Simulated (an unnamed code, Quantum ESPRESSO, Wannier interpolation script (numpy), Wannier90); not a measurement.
# 1T CrSeTe monolayer: intrinsic Hall effects, part 2 of 2

How large a transverse current does the Berry curvature of 1T CrSeTe monolayer drive, and how does it follow the filling?

Quantum ESPRESSO and Wannier90; PBE with U = 1.75 eV on Cr, plane waves, spinors with spin–orbit coupling; Wannier interpolation.

So far. Step 4 (SCF on spinors): The run ends ferromagnetic, in the typed pattern.

### 11. Berry-phase sums

The Berry curvature peaks sharply where spin–orbit coupling splits states near the Fermi energy, so the sum is repeated on finer meshes, and a temperature smooths the occupation step.

A script takes Wannier90's subspace and gauge as they are, with no iterations of its own, and reads the exact spin matrices. Pairs of states closer than 0.02 eV are damped in the spin and orbital sums (the key broadening serves the optics alone). Meshes are rounded to multiples of the Wannier mesh, and the results are averaged over the point group, which imposes its zeros and equalities. The cell holds 16.1 Å along the normal, vacuum included. Logs give S/cm of that cell; tables and results give the sheet's conductance, and components with a current or field along the normal have no meaning. The axis is that of the majority spin, which the programs print as a positive magnetization.

Contents of berry.in:

```
seed = w
model = wannier90
reduce_mesh = true
fermi_energy = 0.79414
temperature = 300
threads = 4
electrons = 18
moments = -0.000 -0.000 2.986  0.000 -0.000 -0.229  0.000 -0.000 -0.126
meshes = 55 55 1  115 115 1  170 170 1
outer_window = -12.52 20.81
frozen_window = -12.52 3.79
broadening = 0.05
plane = -0.5 -0.5 -0.0  1 0 0  0 1 0
plane_points = 61
node_window = 0.2
node_mesh = 14
```

Launch:

```sh
$ python berry.py berry.in
```

The job ended after 6.7 s (4 threads of Intel Xeon Platinum 8375C at 2.90GHz (Ice Lake), shared host; peak memory 0.19 GiB; 19 s of CPU time).

Counting electrons on the dense mesh moves the Fermi energy by +56 meV from the typed one; the mesh and smearing of the self-consistent run and the miss of the model all enter. All sums of the script use the moved value.

The model follows the run's bands within 1.5 eV of the Fermi energy to 17 meV r.m.s. and 61 meV at worst, inside the 50 and 400 meV that were set as limits.

On the meshes from coarse to fine the Hall conductance at 300 K reads 0.194, 0.194 and 0.193 e²/h. The last step changes it by under 1 %, so at the Fermi energy the sum has settled for this model.

On the meshes from coarse to fine the spin Hall component z:xy at 300 K reads 0.232, 0.230 and 0.230 (hbar/e) e²/h. The last step changes it by under 1 %, so at the Fermi energy the sum has settled for this model.

T = 300 K, mesh [170, 170, 1]. Anomalous Hall conductivity, xy against shift of the Fermi energy, zero at the neutral filling:

| shift of the Fermi energy (eV) | anomalous Hall conductivity, xy (e²/h) |
| --- | --- |
| -1.50 | 1.72 |
| -1.40 | -0.823 |
| -1.35 | -1.71 |
| -1.25 | -1.49 |
| -1.20 | -1.29 |
| -1.10 | -1.25 |
| -1.00 | -0.505 |
| -0.95 | -0.332 |
| -0.85 | -0.132 |
| -0.75 | 0.367 |
| -0.70 | 0.423 |
| -0.60 | 0.393 |
| -0.55 | 0.334 |
| -0.45 | 0.206 |
| -0.35 | 0.145 |
| -0.30 | 0.147 |
| -0.20 | 0.265 |
| -0.10 | 0.209 |
| -0.05 | 0.195 |
| 0.00 | 0.193 |
| 0.05 | 0.193 |
| 0.10 | 0.194 |
| 0.20 | 0.195 |
| 0.30 | 0.2 |
| 0.35 | 0.205 |
| 0.45 | 0.22 |
| 0.55 | 0.244 |
| 0.60 | 0.26 |
| 0.70 | 0.296 |
| 0.75 | 0.314 |
| 0.85 | 0.349 |
| 0.95 | 0.367 |
| 1.00 | 0.352 |
| 1.10 | 0.267 |
| 1.20 | 0.223 |
| 1.25 | 0.164 |
| 1.35 | 0.002 |
| 1.40 | -0.119 |
| 1.50 | -0.293 |

T = 300 K, mesh [170, 170, 1]. Anomalous Nernst conductivity, xy against shift of the Fermi energy, zero at the neutral filling:

shift of the Fermi energy (eV), anomalous Nernst conductivity, xy (nA/K) and a bar from the least value:
```
    -1.50       1.88 #############################
    -1.35       1.96 ##############################
    -1.20       0.23 ################
    -1.05      -1.85 
    -0.95      -0.58 ##########
    -0.80      -1.36 ####
    -0.65       0.08 ###############
    -0.50       0.37 #################
    -0.35       0.06 ###############
    -0.20      -0.24 #############
    -0.05       0.04 ###############
     0.00       0.01 ###############
     0.05       0.00 ###############
     0.20      -0.01 ###############
     0.35      -0.03 ##############
     0.50      -0.07 ##############
     0.65      -0.10 ##############
     0.80      -0.10 ##############
     0.95       0.03 ###############
     1.05       0.25 #################
     1.20       0.26 #################
     1.35       0.61 ###################
     1.50       0.30 #################
```

Bands and moments of 0 K. Table of anomalous Nernst conductivity, xy by T:

| T (K) | anomalous Nernst conductivity, xy (nA/K) |
| --- | --- |
| 50 | -0.005 |
| 100 | -0.005 |
| 150 | -0.005 |
| 200 | -0.003 |
| 300 | 0.005 |
| 400 | 0.023 |
| 500 | 0.04 |

T = 300 K, mesh [170, 170, 1]. Spin Hall conductivity, z:xy against shift of the Fermi energy, zero at the neutral filling:

shift of the Fermi energy (eV), spin Hall conductivity, z:xy ((hbar/e) e²/h) and a bar from the least value:
```
    -1.50     -0.517 
    -1.40     -0.421 ##
    -1.35     -0.180 #########
    -1.25     -0.106 ##########
    -1.20      0.105 ################
    -1.10      0.599 ############################
    -1.00      0.372 ######################
    -0.95      0.392 #######################
    -0.85      0.562 ###########################
    -0.75      0.642 #############################
    -0.70      0.672 ##############################
    -0.60      0.618 #############################
    -0.55      0.547 ###########################
    -0.45      0.408 #######################
    -0.35      0.313 #####################
    -0.30      0.274 ####################
    -0.20      0.225 ###################
    -0.10      0.226 ###################
    -0.05      0.228 ###################
     0.00      0.230 ###################
     0.05      0.233 ###################
     0.10      0.238 ###################
     0.20      0.250 ###################
     0.30      0.263 ####################
     0.35      0.270 ####################
     0.45      0.281 ####################
     0.55      0.288 ####################
     0.60      0.290 ####################
     0.70      0.288 ####################
     0.75      0.286 ####################
     0.85      0.279 ####################
     0.95      0.274 ####################
     1.00      0.278 ####################
     1.10      0.298 #####################
     1.20      0.271 ####################
     1.25      0.264 ####################
     1.35      0.257 ####################
     1.40      0.272 ####################
     1.50      0.271 ####################
```

The orbital current is built from atom-centred L of all projected shells; its size, and at times its sign, hang on that choice and on the model.

T = 300 K, mesh [170, 170, 1]. The orbital Hall conductivity, z:xy by shift of the Fermi energy, zero at the neutral filling:

| shift of the Fermi energy (eV) | orbital Hall conductivity, z:xy ((hbar/e) e²/h) |
| --- | --- |
| -1.50 | -0.194 |
| -1.35 | 0.653 |
| -1.20 | 2.44 |
| -1.05 | 2.14 |
| -0.95 | 1.65 |
| -0.80 | 1.79 |
| -0.65 | 1.85 |
| -0.50 | 2.02 |
| -0.35 | 1.92 |
| -0.20 | 1.60 |
| -0.05 | 1.54 |
| 0.00 | 1.49 |
| 0.05 | 1.44 |
| 0.20 | 1.3 |
| 0.35 | 1.15 |
| 0.50 | 0.973 |
| 0.65 | 0.76 |
| 0.80 | 0.488 |
| 0.95 | 0.13 |
| 1.05 | -0.147 |
| 1.20 | -0.592 |
| 1.35 | -0.886 |
| 1.50 | -0.614 |

Sign(Ω) log10(1 + |Ω|/Å²), Ω along z of the filled states over k along [1.0, 0.0, 0.0] and k along [0.0, 1.0, 0.0].

Values, 12 rows by 16 columns, each cell a mean:
```
-0.07  0.14  0.27  0.34  0.29  0.31  0.21  0.09 -0.15 -0.28 -0.46 -0.55 -0.55 -0.51 -0.36 -0.21
-0.27 -0.07  0.07  0.09 -0.03  0.00  0.11  0.09 -0.07 -0.25 -0.46 -0.58 -0.60 -0.59 -0.55 -0.41
-0.41 -0.02  0.07  0.06  0.26  0.51  0.43  0.18 -0.01  0.07 -0.29 -0.52 -0.58 -0.60 -0.59 -0.54
-0.42  0.16  0.28 -0.17 -0.17 -0.26 -0.49 -0.23 -0.28 -0.06  0.26 -0.07 -0.48 -0.55 -0.56 -0.53
-0.32  0.00  0.28 -0.32 -0.73 -0.65 -0.37 -0.40 -0.49 -0.77 -0.30  0.23 -0.04 -0.33 -0.37 -0.37
-0.16 -0.04  0.03 -0.18 -0.46 -0.52 -0.04 -0.04  0.00 -0.29 -0.64 -0.20  0.03  0.01 -0.16 -0.17
 0.13  0.11  0.10  0.15  0.20 -0.37 -0.47 -0.12 -0.02 -0.15 -0.65 -0.10  0.23  0.17  0.08  0.12
 0.34  0.35  0.30  0.13  0.15  0.47 -0.27 -0.58 -0.22 -0.20 -0.72 -0.33  0.59  0.15  0.04  0.30
 0.50  0.53  0.52  0.44  0.05  0.05  0.34  0.11 -0.47 -0.79 -0.65  0.01  0.32  0.14 -0.14  0.38
 0.51  0.56  0.56  0.55  0.49  0.26  0.11  0.15 -0.10 -0.20 -0.15 -0.06  0.04  0.16  0.07  0.38
 0.38  0.52  0.56  0.56  0.55  0.44  0.22  0.07  0.01  0.14  0.24  0.27  0.12  0.05  0.05  0.24
 0.17  0.33  0.48  0.52  0.52  0.43  0.25  0.10 -0.14 -0.24 -0.34 -0.35 -0.37 -0.30 -0.18  0.01
```
Columns: k along [1.0, 0.0, 0.0] from -0.5 to 0.5; rows upwards: k along [0.0, 1.0, 0.0] from -0.5 to 0.5.

### 12. Spin Hall conductivity by postw90

postw90 gives one component by its own formula, as a check of size and sign.

Contents of w.win:

```
(the same file with)
berry = true
berry_task = shc
shc_method = qiao
berry_kmesh = 50 50 1
shc_alpha = 1
shc_beta = 2
shc_gamma = 3
kubo_adpt_smr = false
kubo_smr_fixed_en_width = 0.05
fermi_energy_min = -0.2059
fermi_energy_max = 1.7941
fermi_energy_step = 0.1
```

Launch:

```sh
$ OMP_NUM_THREADS=1 mpirun -n 4 postw90.x w > shc.out
```

T = 0 K, mesh [50, 50, 1]. The spin Hall conductivity, z:xy by shift of the Fermi energy, zero at the Fermi energy typed for the model:

| shift of the Fermi energy (eV) | spin Hall conductivity, z:xy ((hbar/e) e²/h) |
| --- | --- |
| -1.000 | 0.342 |
| -0.900 | 0.357 |
| -0.800 | 0.578 |
| -0.700 | 0.646 |
| -0.600 | 0.659 |
| -0.500 | 0.561 |
| -0.400 | 0.412 |
| -0.300 | 0.3 |
| -0.200 | 0.25 |
| -0.100 | 0.231 |
| 0.000 | 0.214 |
| 0.100 | 0.232 |
| 0.200 | 0.237 |
| 0.300 | 0.244 |
| 0.400 | 0.273 |
| 0.500 | 0.266 |
| 0.600 | 0.279 |
| 0.700 | 0.275 |
| 0.800 | 0.258 |
| 0.900 | 0.266 |
| 1.000 | 0.274 |

The scan is centred on the Fermi energy typed for the model. At zero temperature and on this coarse mesh it is a rough check: at zero shift it gives 0.214 against 0.230 from the script's dense sum, whose Fermi energy is moved by +56 meV.

### 13. Size in conductance quanta

The log gives 46.5 S/cm for a cell 16.08 Å high. A sheet's conductance is that value times the height: 46.5 S/cm × 16.08×10⁻⁸ cm = 0.748×10⁻⁵ S. One quantum is e²/h = 3.874×10⁻⁵ S, so the sheet carries 0.193 e²/h, whatever the vacuum.

### 14. Summary of results

* state: ferromagnetic
* anomalous Hall conductivity at 300 K, σ_xy: 0.193 e²/h
* anomalous Nernst conductivity at 300 K, α_xy: 0.004 nA/K
* spin Hall conductivity z:xy (spin:current,field) at 300 K: 0.23 (hbar/e) e²/h
* Wannier functions: 28, miss along the path 17 meV r.m.s. near the Fermi energy

In words: At 300 K the intrinsic Hall conductivity of the sheet is 0.193 e²/h. The spin Hall conductivity z:xy is 0.23 (hbar/e) e²/h. Within ±1.0 eV this spin Hall component is largest in size, about 0.67, with the Fermi energy shifted by -0.70 eV; away from zero shift the mesh wasn't checked. A shift of the Fermi energy by ±0.1 eV moves the largest component between 0.193 and 0.209 e²/h. The curvature on the map reaches about 10 Å². In the results only the spin Hall component with the spin along the moments is given; where spin–orbit splittings are small, it also hangs on the damping of close pairs (0.02 eV here). Only the intrinsic part is computed; wherever there are carriers, scattering adds side-jump and skew parts of either sign. The typed magnetic state was kept; it was not shown to be the lowest, and a real sample may order otherwise.

[Logs and program files are shortened in this print: banners, set-up blocks, solver, clock and traceback lines can be left out without a mark of their own.]

[Logs are printed without paths, hosts, clocks, repeated set-up lines and the standing remarks that a program may print on its own settings, such as how far it seeks lower states.]

[Hosts, paths, dates, database ids (printed as entryN), source tags and the programs' standing remarks are cut or masked in the printed files.]

[Where a cell is said to come from a database of computed structures, the database is the Materials Project.]

[Lattice constants of own cells that a recipe calls measured were typed without a cited source.]

[This study's Quantum ESPRESSO runs used version 7.5.]
